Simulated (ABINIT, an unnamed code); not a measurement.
# CsH (F-43m): elastic constants by linear response

Wanted: the second derivatives of the energy of CsH (F-43m) by strain, field and displacement.

Main program and level: ABINIT 10.8.3; DFT LDA, scalar-relativistic, plane waves, PseudoDojo norm-conserving pseudopotentials.

Report form: the programs' logs are mostly left out.

The structure was built from a prototype and need not be the compound's stable phase.

## 1. The starting structure

It takes space group F-43m (No. 216, cubic). The conventional cell has a = 6.664 Å, b = 6.664 Å, c = 6.664 Å, α = 90.00°, β = 90.00°, γ = 90.00°. Cs has 4 H at 2.89 Å nearest. H has 4 Cs at 2.89 Å nearest. Farther neighbours are not listed.

## 2. A probe with smearing

A first run with smearing and empty bands tells whether the crystal has a gap, which decides between fixed occupations and smearing later on.

The input, probe.abi:

```
# ground state
tolvrs 1.0d-08
prtden 1
prtwf 1

# basis, mesh and filling
ecut 39.0
ecutsm 3.0
ngkpt 6 6 6
nshiftk 1
shiftk 0.0 0.0 0.0
istwfk *1
occopt 7
tsmear 0.005
nband 11
nstep 100
diemac 9.0
prtebands 0
prtgsr 0
useylm 1

# cell and atoms
acell 3*1.0 Angstrom
rprim 
    0.0 3.33223 3.33223
    3.33223 0.0 3.33223
    3.33223 3.33223 0.0
ntypat 2
znucl 55 1
natom 2
typat 1 2
xred 
    0.0 0.0 0.0
    0.25 0.25 0.25
pp_dirpath "./pseudo"
pseudos "Cs.upf, H.upf"
```

Launch:

```bash
OMP_NUM_THREADS=1 mpirun -n 2 abinit probe.abi > probe.log
```

On 2 MPI ranks of AMD EPYC (Zen 3), shared host.

This step gave:

| Item | Value |
| --- | --- |
| volume per atom | 37.00 Å³ |
| pressure | 0.07595 GPa |
| gap on the k-mesh | 2.435 eV |

A gap of 2.4 eV opens on this mesh, so the crystal is taken as an insulator.

## 3. Rough relaxation

The typed start is rough, so a first relaxation with smearing and loose thresholds takes it towards rest cheaply.

The input, prerelax.abi:

```
# relaxation
ionmov 2
optcell 2
dilatmx 1.15
chkdilatmx 0
ntime 40
tolmxf 3.0d-04
tolvrs 1.0d-10
prtwf 0
prtden 0
chksymtnons 0

# basis, mesh and filling
ecut 31.2
ecutsm 3.0
ngkpt 4 4 4
nshiftk 1
shiftk 0.0 0.0 0.0
istwfk *1
occopt 7
tsmear 0.005
nband 11
nstep 100
diemac 9.0
prtebands 0
prtgsr 0
useylm 1

# cell and atoms
acell 3*1.0 Angstrom
rprim 
    0.0 3.33223 3.33223
    3.33223 0.0 3.33223
    3.33223 3.33223 0.0
ntypat 2
znucl 55 1
natom 2
typat 1 2
xred 
    0.0 0.0 0.0
    0.25 0.25 0.25
pp_dirpath "./pseudo"
pseudos "Cs.upf, H.upf"
```

Launch:

```bash
OMP_NUM_THREADS=1 mpirun -n 2 abinit prerelax.abi > prerelax.log
```

Little changed from the start: no atom moved by 0.005 Å and no cell edge by 0.1 %.

This step gave:

| Item | Value |
| --- | --- |
| pressure | 0.08361 GPa |
| gap on the k-mesh | 2.408 eV |

The volume changes by +0.0 % in this run and stands +0.0 % from the first cell.

## 4. Relaxation

The harmonic expansion needs vanishing forces, and a free crystal bears no stress, so cell and atoms are brought to rest. Stress is more sensitive to the basis than forces are: the last 3 Ha under the cutoff are smoothed with ecutsm.

The input, relax.abi:

```
# relaxation
ionmov 2
optcell 2
dilatmx 1.08
ntime 40
tolmxf 1.0d-05
tolvrs 1.0d-14
prtwf 0
prtden 0
chksymtnons 0

# basis, mesh and filling
ecut 39.0
ecutsm 3.0
ngkpt 6 6 6
nshiftk 1
shiftk 0.0 0.0 0.0
istwfk *1
occopt 1
nband 5
nstep 100
diemac 9.0
prtebands 0
prtgsr 0
useylm 1

# cell and atoms
acell 3*1.0 Angstrom
rprim 
    0.0 3.332230002 3.332230002
    3.332230002 0.0 3.332230002
    3.332230002 3.332230002 0.0
ntypat 2
znucl 55 1
natom 2
typat 1 2
xred 
    0.0 0.0 0.0
    0.25 0.25 0.25
pp_dirpath "./pseudo"
pseudos "Cs.upf, H.upf"
```

Launch:

```bash
OMP_NUM_THREADS=1 mpirun -n 2 abinit relax.abi > relax.log
```

Relaxation path:

```csv
step,energy less that of the first step (eV),largest force (eV/Å),volume (Å³)
1,0.0000,0.0000,74.00
2,0.0000,0.0000,74.02
3,-0.0002,0.0000,74.70
```

```csv
"conventional cell, symmetrised",before,after,change
a (Å),6.664,6.685,+0.3 %
b (Å),6.664,6.685,+0.3 %
c (Å),6.664,6.685,+0.3 %
volume (Å³/atom),37.00,37.35,+0.9 %
```

The relaxed structure:

```
Cs H
1.0
     0.00000    3.34263    3.34263
     3.34263    0.00000    3.34263
     3.34263    3.34263    0.00000
Cs H
1 1
Cartesian
  0.0000 0.0000 0.0000
  1.6713 1.6713 1.6713
```

Numbers from this step:

| Property | Result |
| --- | --- |
| volume per atom | 37.35 Å³ |
| pressure | 5.79e-4 GPa |

The volume changes by +0.9 % in this run and stands +0.9 % from the first cell.

## 5. Ground state

First-order wavefunctions inherit every error of the ground state, hence the very tight tolvrs. The mesh is shifted off Γ, since shifted meshes converge sums over the zone faster. ecutsm smooths the kinetic energy at the cutoff, which the strain response needs since the basis changes with the cell.

The input, gs.abi:

```
# ground state
tolvrs 1.0d-16
prtden 1
prtwf 1

# basis, mesh and filling
ecut 39.0
ecutsm 3.0
ngkpt 4 4 4
nshiftk 4
shiftk 
    0.5 0.5 0.5
    0.5 0.0 0.0
    0.0 0.5 0.0
    0.0 0.0 0.5
istwfk *1
occopt 1
nband 5
nstep 100
diemac 9.0
prtebands 0
prtgsr 0
useylm 1

# cell and atoms
acell 3*1.0 Angstrom
rprim 
    0.0 3.342634312 3.342634312
    3.342634312 0.0 3.342634312
    3.342634312 3.342634312 0.0
ntypat 2
znucl 55 1
natom 2
typat 1 2
xred 
    0.0 0.0 0.0
    0.25 0.25 0.25
pp_dirpath "./pseudo"
pseudos "Cs.upf, H.upf"
```

Launch:

```bash
OMP_NUM_THREADS=1 mpirun -n 2 abinit gs.abi > gs.log
```

Hardware: 2 MPI ranks.

Read from the output:

```yaml
pressure: 5.86e-4 GPa
```

The cell stands at 5.9e-4 GPa, close enough for phonons.

## 6. Empty bands

Empty bands on the ground state's density check that the gap assumed so far is there in this cell.

The input, gap.abi:

```
# empty bands on the ground state's density
iscf -2
getden_filepath "gso_DEN"
tolwfr 1.0d-12
nbdbuf 2
prtwf 0

# basis, mesh and filling
ecut 39.0
ecutsm 3.0
ngkpt 6 6 6
nshiftk 1
shiftk 0.0 0.0 0.0
istwfk *1
occopt 1
nband 9
nstep 100
diemac 9.0
prtebands 0
prtgsr 0
useylm 1

# cell and atoms
acell 3*1.0 Angstrom
rprim 
    0.0 3.342634312 3.342634312
    3.342634312 0.0 3.342634312
    3.342634312 3.342634312 0.0
ntypat 2
znucl 55 1
natom 2
typat 1 2
xred 
    0.0 0.0 0.0
    0.25 0.25 0.25
pp_dirpath "./pseudo"
pseudos "Cs.upf, H.upf"
```

Launch:

```bash
OMP_NUM_THREADS=1 mpirun -n 2 abinit gap.abi > gap.log
```

Read from the output:

```yaml
gap_on_the_k_mesh: 2.446 eV
```

In this cell the gap on the mesh is 2.4 eV, indirect (smallest direct 2.5 eV), so fixed occupations hold.

## 7. Linear response at Γ

The derivative of the wavefunctions by k comes first, since the response to a field is built on it; then the field and the displacements that symmetry doesn't supply are solved at q = 0. Strain perturbations add the elastic and piezoelectric tensors.

It reads the wavefunctions written in step 5.

The input, dfpt_gamma.abi:

```
ndtset 2

# common to the responses
getwfk_filepath "gso_WFK"
kptopt 2
nqpt 1
qpt 0.0 0.0 0.0
asr 0
chneut 0

# d/dk
rfelfd1 2
rfdir1 1 1 1
iscf1 -3
tolwfr1 1.0d-20

# displacements, field, strain
rfphon2 1
rfatpol2 1 2
rfdir2 1 1 1
rfelfd2 3
getddk2 1
rfstrs2 3
tolvrs2 1.0d-10
prtwf2 0

# basis, mesh and filling
ecut 39.0
ecutsm 3.0
ngkpt 4 4 4
nshiftk 4
shiftk 
    0.5 0.5 0.5
    0.5 0.0 0.0
    0.0 0.5 0.0
    0.0 0.0 0.5
istwfk *1
occopt 1
nband 5
nstep 100
diemac 9.0
prtebands 0
prtgsr 0
useylm 1

# cell and atoms
acell 3*1.0 Angstrom
rprim 
    0.0 3.342634312 3.342634312
    3.342634312 0.0 3.342634312
    3.342634312 3.342634312 0.0
ntypat 2
znucl 55 1
natom 2
typat 1 2
xred 
    0.0 0.0 0.0
    0.25 0.25 0.25
pp_dirpath "./pseudo"
pseudos "Cs.upf, H.upf"
```

Launch:

```bash
OMP_NUM_THREADS=1 mpirun -n 2 abinit dfpt_gamma.abi > dfpt_gamma.log
```

Hardware: 2 MPI ranks.

Read from the output:

| Item | Value |
| --- | --- |
| miss of the charge sum rule | 1.89e-5 e |
| largest acoustic frequency at the zone centre before the sum rule | -0.06 cm⁻¹ |
| highest optical zone-centre mode (no LO-TO term) | 541.5 cm⁻¹ |
| lowest optical zone-centre mode | 541.5 cm⁻¹ |
| mean high-frequency dielectric constant | 2.871 |
| largest Born charge in size (third of the trace) | 0.9891 e |

Born charge (rows field, columns displacement), before the sum rule (e), principal values of the symmetric part by kind of site:

```csv
atom,atoms with these values,low,middle,high,mean
Cs1,1,0.9891,0.9891,0.9891,0.9891
H2,1,-0.9891,-0.9891,-0.9891,-0.9891
```

In full for H2:

```
-0.9891  0.0000  0.0000
 0.0000 -0.9891  0.0000
 0.0000  0.0000 -0.9891
```

High-frequency dielectric tensor:

```
2.87 0.00 0.00
0.00 2.87 0.00
0.00 0.00 2.87
```

The acoustic modes at Γ come out as far as 0.1 cm⁻¹ from zero, where they should vanish, a small numerical error; the Born charges miss their sum rule by 1.9e-5 e, which is good.

## 8. Zone-centre analysis

anaddb reads the merged derivatives, imposes the acoustic sum rule and charge neutrality, and adds the LO-TO term along chosen directions. Relaxed-ion constants follow from the clamped ones, the internal strain and the force constants.

The input, anaddb.abi:

```
ddb_filepath "gamma_DDB"
output_file "anaddb.abo"
outdata_prefix "anaddb"
asr 1
chneut 1
enunit 2
eivec 1
nph1l 1
qph1l 0.0 0.0 0.0 1.0
dieflag 3
nph2l 3
qph2l 
    1.0 0.0 0.0 0.0
    0.0 0.0 1.0 0.0
    1.0 1.0 1.0 0.0
elaflag 3
instrflag 1
piezoflag 3
```

The input, mrgddb.in:

```
gamma_DDB
merged
2
dfpt_gammao_DS2_DDB
gso_DDB
```

Launch:

```bash
mrgddb < mrgddb.in > mrgddb.log
OMP_NUM_THREADS=1 anaddb anaddb.abi > anaddb.log
```

Numbers from this step:

```yaml
miss_of_the_charge_sum_rule: 1.90e-5 e
mean_static_dielectric_constant: 5.069
highest_mode_moved_by_the_lo_to_term: 719.4 cm⁻¹
```

No LO-TO term; unit eigenvectors of the mass-weighted matrix, from anaddb's displacements. Modes at Γ, with each element's share of the kinetic energy:

```csv
mode,frequency (cm⁻¹),symmetry,Cs %,H %
1,0.0,acoustic,99,1
2,0.0,acoustic,99,1
3,0.0,acoustic,99,1
4,541.5,T2,1,99
5,541.5,T2,1,99
6,541.5,T2,1,99
```

Displacements in mode 5 (541.5 cm⁻¹), the largest set to 1:
```
Cs1  0.00  0.01  0.00
H2   0.00 -1.00  0.00
```

Trace of the oscillator strength, degenerate modes summed. Lines of the infrared spectrum (strongest = 100):

```csv
position (cm⁻¹),lines merged,"IR intensity, relative"
542,3,100
```

Static dielectric tensor (ions relaxed, fixed cell):

```
5.07 0.00 0.00
0.00 5.07 0.00
0.00 0.00 5.07
```

C, clamped ions (GPa):

```
8.04 7.88 7.88 0.00 0.00 0.00
7.88 8.04 7.88 0.00 0.00 0.00
7.88 7.88 8.04 0.00 0.00 0.00
0.00 0.00 0.00 6.89 0.00 0.00
0.00 0.00 0.00 0.00 6.89 0.00
0.00 0.00 0.00 0.00 0.00 6.89
```

C, relaxed ions (GPa):

```
8.04 7.88 7.88 0.00 0.00 0.00
7.88 8.04 7.88 0.00 0.00 0.00
7.88 7.88 8.04 0.00 0.00 0.00
0.00 0.00 0.00 2.03 0.00 0.00
0.00 0.00 0.00 0.00 2.03 0.00
0.00 0.00 0.00 0.00 0.00 2.03
```

Piezoelectric e, clamped ions (C/m²). Tensor:

```csv
field along,xx,yy,zz,yz,xz,xy
x,0,0,0,-0.1194,0,0
y,0,0,0,0,-0.1194,0
z,0,0,0,0,0,-0.1194
```

Piezoelectric e, relaxed ions (C/m²). Tensor:

```csv
field along,xx,yy,zz,yz,xz,xy
x,0,0,0,0.1881,0,0
y,0,0,0,0,0.1881,0
z,0,0,0,0,0,0.1881
```

The rule moves no optical mode by more than 0.1 cm⁻¹.

## 9. Finite strains in the unnamed code

Finite strains of the cell give the same constants by another road.

This step: DFT LDA, scalar-relativistic, plane waves, PseudoDojo norm-conserving pseudopotentials (unnamed code).

The input, input.yaml:

```yaml
crystal:
  lattice:
    - [0.0, 3.3426343124, 3.3426343124]
    - [3.3426343124, 0.0, 3.3426343124]
    - [3.3426343124, 3.3426343124, 0.0]
  atoms:
    - { symbol: Cs, position: [0.0, 0.0, 0.0] }
    - { symbol: H, position: [0.25, 0.25, 0.25] }
kpoints:
  mp_grid: { grid: [6, 6, 6] }
hamiltonian:
  xc: lda
  pseudopotentials: { kind: nc, accuracy: standard }
scf:
  occupations: { method: fixed }
output:
  forces: true
  stress: true
  eigenvalues: true
basis:
  ecutwfc: 1061.244
elastic:
  mode: relaxed_ion
```

Launch:

```bash
dft run input.yaml --threads 2 --pin off --max-ram 4096MiB --backend cpu --events-out ev --progress --plain --runs-dir out
```

The job ended after 2.4 min (2 threads; peak memory 0.48 GiB).

This step gave:

```
pressure : 0.001305 GPa
```

The Voigt bulk modulus by finite strains is 7.939 GPa.

## 10. The two compared

The two runs side by side. Further quantities:

```csv
quantity,ABINIT,unnamed code
C11 (GPa),8.04,8.04
C12 (GPa),7.88,7.89
C13 (GPa),7.88,7.89
C22 (GPa),8.04,8.04
C23 (GPa),7.88,7.89
C33 (GPa),8.04,8.04
C44 (GPa),2.03,2.03
C55 (GPa),2.03,2.03
C66 (GPa),2.03,2.03
```

## 11. Outcome

```yaml
space_group_after_relaxation: F-43m
volume_per_atom: 37.3 Å³
highest_optical_zone_centre_mode_no_lo_to_term: 541.5 cm⁻¹
highest_mode_moved_by_the_lo_to_term: 719.4 cm⁻¹
mean_high_frequency_dielectric_constant: 2.87
largest_born_charge_in_size_third_of_the_trace: 0.989 e
mean_static_dielectric_constant: 5.07
c11_c33_c44_c12_relaxed_ions: 8.04, 8.04, 2.03, 7.88 GPa
imaginary_optical_modes_at_the_zone_centre_no_q_mesh_in_this_session: none
```

CsH (F-43m) has a bulk modulus of 7.933 GPa (Voigt mean, relaxed ions). Its largest piezoelectric constant is 0.19 C/m² in size. At the LDA level the optical modes of CsH (F-43m) at the zone centre (no LO-TO term) lie at 541 cm⁻¹. Along the directions run, the highest mode that the macroscopic field moves lies at 719 cm⁻¹. Lattice motion raises the mean dielectric constant from 2.871 to 5.069. Letting the ions relax under strain lowers the stiffness by up to 4.9 GPa. Strain response and finite strains agree within 0.1 % of the largest constant. The Lyddane-Sachs-Teller relation holds: (ωLO/ωTO)² is 1.77 and ε₀/ε∞ is 1.77. These are harmonic frequencies at zero temperature: anharmonic shifts and linewidths and thermal expansion are left out. Spin-orbit coupling is left out, which can matter for the heavy elements here. The structure is a hypothetical one, built on a prototype.

[Host names and launcher messages were left out of these logs when they were recorded.]

[Logs are printed without paths, hosts, clocks, repeated set-up lines and the standing remarks that a program may print on its own settings, such as how far it seeks lower states.]

[Hosts, paths, dates, database ids (printed as entryN), source tags and the programs' standing remarks are cut or masked in the printed files.]
